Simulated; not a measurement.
# Simulated STM of Cu(100)-p(2x2)-Fe surface alloy, part 3 of 3

Aim: Tersoff-Hamann images and vacuum spectra of Cu(100)-p(2x2)-Fe surface alloy.

Plane-wave DFT, PBEsol, built-in PAW (the session's first sound run).

So far, work function, upper face (eV): step 2 (relaxing the slab) 4.63; step 3 (images and spectra) 4.63.

## (4) The same run with other settings

Level of this step: plane-wave DFT, PBEsol, built-in PAW; Tersoff-Hamann images.

A run with a changed input: it repeats the earlier run that gave the images with kpoints.mp_grid.grid from [12, 12, 1] to [3, 3, 1]; its output block differs too.

Input file input.yaml:

```yaml
crystal:
  lattice:
    - [5.1053109602, 0.0, 0.0]
    - [0.0, 5.1053109602, 0.0]
    - [0.0, 0.0, 22.715]
  atoms:
    - { symbol: Cu, position: [0.25, 0.25, 0.3742020691] }
    - { symbol: Cu, position: [0.25, 0.75, 0.3742020691] }
    - { symbol: Cu, position: [0.75, 0.25, 0.3742020691] }
    - { symbol: Cu, position: [0.75, 0.75, 0.3742020691] }
    - { symbol: Cu, position: [0.0, 0.0, 0.4536649791] }
    - { symbol: Cu, position: [0.0, 0.5, 0.4536649791] }
    - { symbol: Cu, position: [0.5, 0.0, 0.4536649791] }
    - { symbol: Cu, position: [0.5, 0.5, 0.4536649791] }
    - { symbol: Cu, position: [0.2502742, 0.2502742, 0.531269048] }
    - { symbol: Cu, position: [0.2502742, 0.7497258, 0.531269048] }
    - { symbol: Cu, position: [0.7497258, 0.2502742, 0.531269048] }
    - { symbol: Cu, position: [0.7497258, 0.7497258, 0.531269048] }
    - { symbol: Cu, position: [0.0, 0.0, 0.6071080183] }
    - { symbol: Cu, position: [0.0, 0.5, 0.6057382469] }
    - { symbol: Cu, position: [0.5, 0.0, 0.6057382469] }
    - { symbol: Fe, position: [0.5, 0.5, 0.6083765076], spin: 3.0 }
magnetization:
  spin_polarized: true
kpoints:
  mp_grid: { grid: [3, 3, 1] }
hamiltonian:
  xc: pbesol
scf:
  occupations: { method: fermi_dirac, width: 0.05 }
  convergence: { dr2_threshold: 1.0e-09 }
  n_extra_bands: 31
efield:
  axis: 3
  dipole_correction: true
  ramp_position: 0.97
  ramp_width: 0.06
output:
  band_densities: [{ e_range: [-1.0, 0] }, { e_range: [0, 1.0] }]
  write_potential: true
  write_density: true
  volumetric_format: npy
```

Launch:

```sh
$ dft run input.yaml --threads 4 --pin off --max-ram 12288MiB --backend cpu --events-out ev --progress --plain --runs-dir out
```

Numbers of over 12 decimals in the logs are rounded to 6 here.

What it wrote:

```text
[...]
Crystal: 16 atoms, lattice volume = 592.048 Å³
Basis set: ecut = 420 eV, 11555 PW (Γ)
Bands: 182, of which v1, the nominal top of the filled ones, is band 151 counted from 1 (150 counted from 0)
Symmetry: 8 space group operations
k-points: 3 of 9
[...]
Starting moments: Σ|m| = 3 μB on 1 of 16 sites
[...]
SCF iter   1: F=—  HF=-103287.560295 eV  |F-HF|=—  |Δ(HF+E_count)|=         —  Δρ=7.94e-2 (↑7.94e-2 ↓7.87e-2)  dr2=9.99e1  dr2_m=2.24e-1  M=1.950 μB ∫|m|=3.200 μB  β_m=0.86  ethr=3.10e-3  p=-0.000 e·Å  D=-8.24e-6 V/Å  ΔV_dip=0.00 eV  dr2_dipole=1.64e0  V_vac-E_F(+/−)=4.42/4.42 eV  ⟨swp⟩=9.2  Hψ=4994  notcnv=0  defer=22
[...]
SCF iter  22: F=-103273.008380 eV  HF=-103273.008380 eV  |F-HF|=4.95e-10  |Δ(HF+E_count)|=  7.86e-10  Δρ=1.58e-7 (↑6.96e-8 ↓1.58e-7)  dr2=4.72e-10  dr2_m=1.45e-11  M=2.287 μB ∫|m|=3.787 μB  ethr=1.00e-12  p=0.010 e·Å  D=3.16e-3 V/Å  ΔV_dip=-0.07 eV  dr2_dipole=4.37e-11  V_vac-E_F(+/−)=4.53/4.60 eV  ⟨swp⟩=16.3  Hψ=5198  notcnv=0
SCF 1 converged in 22 iterations: F = -103273.008380 eV  dr2 = 4.72e-10
[...]
SCF converged after 22 iterations
Magnetization: 2.2871 μB (151.6436 up, 149.3564 down)
Absolute magnetization: 3.8169 μB (∫|ρ↑−ρ↓|, with the PAW one-centre terms)
[...]
Per-site moments (μB) at R_I (Å): [(-0.021890, 1.052970), (-0.021890, 1.052970), (-0.021890, 1.052970), (-0.021890, 1.052970), (-0.028032, 1.041312), (-0.037644, 1.040728), (-0.037644, 1.040728), (-0.039885, 1.040143), (-0.024444, 1.020421), (-0.024444, 1.020421), (-0.024444, 1.020421), (-0.024444, 1.020421), (-0.036744, 1.029831), (0.015992, 1.020421), (0.015992, 1.020421), (2.787118, 1.036896)]
Free energy (F): -103273.008380 eV
[...]
Internal energy: -103272.942944 eV  (E = F + TS)
E sigma→0 (E₀):  -103272.975662 eV
Entropy (-TS):   -0.065437 eV (-4.090 meV/atom)
Fermi energy:    2.299525 eV
Dipole field:    D = 0.003151 V/Å  (p = 0.010310 e·Å, saw-weighted, corrected)
Work function:   Φ+ = 4.5307 eV   Φ− = 4.6023 eV
[...]
--- Band table (eV; the first three rows and the last of 6) ---
  k-point 0 ↑: bands = [... 147 lower, 1.7958, 1.8312, 1.8312, 1.8800, 1.9238, 2.1018, 2.1018, 2.1640, ... 27 higher]
  k-point 1 ↑: bands = [... 147 lower, 0.8048, 0.8456, 1.7939, 2.3834, 2.4535, 2.7358, 3.2088, 3.2213, ... 27 higher]
  k-point 2 ↑: bands = [... 147 lower, 0.7791, 0.9959, 1.0867, 1.1288, 1.3904, 2.4611, 2.6653, 2.7001, ... 27 higher]
  k-point 2 ↓: bands = [... 147 lower, 2.0140, 2.0816, 2.2107, 2.3113, 2.5127, 2.8246, 2.9543, 3.3587, ... 27 higher]
--- Band densities, each state counted as filled ---
  window                                       electrons  max residual (eV)  cut levels
  e_range: [-1, 0]                   1.888889 + 4.111111             2.1e-6           0
  e_range: [0, 1]                    3.555556 + 4.555556             2.2e-5           0
```

It took 30 s on 4 threads of Intel Xeon Platinum 8488C (Sapphire Rapids), shared host; peak memory 2.5 GiB; 1.9 min of CPU time.

| quantity | this run | earlier run | difference |
| --- | --- | --- | --- |
| work function, upper face (eV) | 4.531 | 4.630 | -0.099 |
| work function, lower face (eV) | 4.602 | 4.697 | -0.094 |
| dipole along the normal (e·Å) | 0.01031 | 0.009634 | 6.8e-4 |
| total moment (μB) | 2.287 | 2.948 | -0.66 |
| decay constant at -1 V (Å⁻¹) | 1.185 | 1.178 | 0.0072 |
| corrugation at -1 V, setpoint from 3.5 Å (Å) | 0.1159 | 0.1071 | 0.0088 |
| corrugation at -1 V, setpoint from 3.5 Å, polarised tip (Å) | 0.05110 | 0.07406 | -0.023 |
| decay constant at +1 V (Å⁻¹) | 1.061 | 1.075 | -0.014 |
| corrugation at +1 V, setpoint from 3.5 Å (Å) | 0.2419 | 0.2102 | 0.032 |

What moves beyond 0.01 in its unit (for the dipole 0.5 % and 5e-5 e·Å, for corrugations under 0.1 Å a tenth of their size): total moment (-0.661 μB), dipole along the normal (+0.000676 e·Å), work function, upper face (-0.099 eV), work function, lower face (-0.0943 eV) and corrugation at +1 V, setpoint from 3.5 Å (+0.0317 Å), among others.

The change shows in the results, which are not taken further.

## (5) Varying the input

An input spoilt on purpose, to show how the run answers: it repeats the earlier run that gave the images with efield.amplitude to 0 and efield.dipole_correction from true to false, and scf.max_iter set to 60; its output block differs too.

Edit input.yaml of step 4 so:

```diff
@@ -25,3 +25,3 @@
 kpoints:
-  mp_grid: { grid: [3, 3, 1] }
+  mp_grid: { grid: [12, 12, 1] }
 hamiltonian:
@@ -32,7 +32,9 @@
   n_extra_bands: 31
+  max_iter: 60
 efield:
   axis: 3
-  dipole_correction: true
+  dipole_correction: false
   ramp_position: 0.97
   ramp_width: 0.06
+  amplitude: 0
 output:
```

What it wrote:

```text
Error: invalid value for `efield.amplitude`: is zero with dipole_correction: false — the section would apply nothing; set a non-zero amplitude, enable dipole_correction, or remove the block
```

Run time: 0.02 s. Hardware: 4 threads; peak memory 0.043 GiB.

The program refused the input before any cycle.

The program's message: “Error: invalid value for `efield.amplitude`: is zero with dipole_correction: false — the section would apply nothing; set a non-zero amplitude, enable dipole_correction, or remove the block”

The fault put into the input: a field block that applies nothing.

## (6) Results

| Property | Result |
| --- | --- |
| work function | 4.63 eV |
| filled states, sample bias -0.3 V, setpoint the mean density at 3.5 Å | corrugation 0.13 Å, highest over Cu |
| filled states, sample bias -1 V, setpoint the mean density at 3.5 Å | corrugation 0.11 Å, highest over Cu |
| filled states, sample bias -2 V, setpoint the mean density at 3.5 Å | corrugation 0.089 Å, highest over Cu |
| empty states, sample bias +0.3 V, setpoint the mean density at 3.5 Å | corrugation 0.057 Å, highest over Cu |
| empty states, sample bias +1 V, setpoint the mean density at 3.5 Å | corrugation 0.21 Å, highest over Fe |
| empty states, sample bias +2 V, setpoint the mean density at 3.5 Å | corrugation 0.20 Å, highest over Fe |

In words: The bright spots lie over Cu in the filled states and over Cu or, by bias and height, over Fe in the empty states, with corrugations from 0.057 to 0.21 Å. Between 3 and 5 Å the density falls as exp(−2κz) with κ from 0.97 to 1.23 Å⁻¹, so the current drops by a factor of 7.0 to 12 per ångström. A spin-polarised tip changes the corrugation; over all biases run the largest change is from 0.089 to 0.048 Å. The Tersoff-Hamann model takes an s-wave tip and leaves out forces between tip and sample. The in-plane cell was held at the value typed in, not relaxed. The magnetic order is the one reached from the typed start; other orders were not compared.

[Logs are printed without paths, hosts, clocks, repeated set-up lines and the standing remarks that a program may print on its own settings, such as how far it seeks lower states.]

[Hosts, paths, dates, database ids (printed as entryN), source tags and the programs' standing remarks are cut or masked in the printed files.]
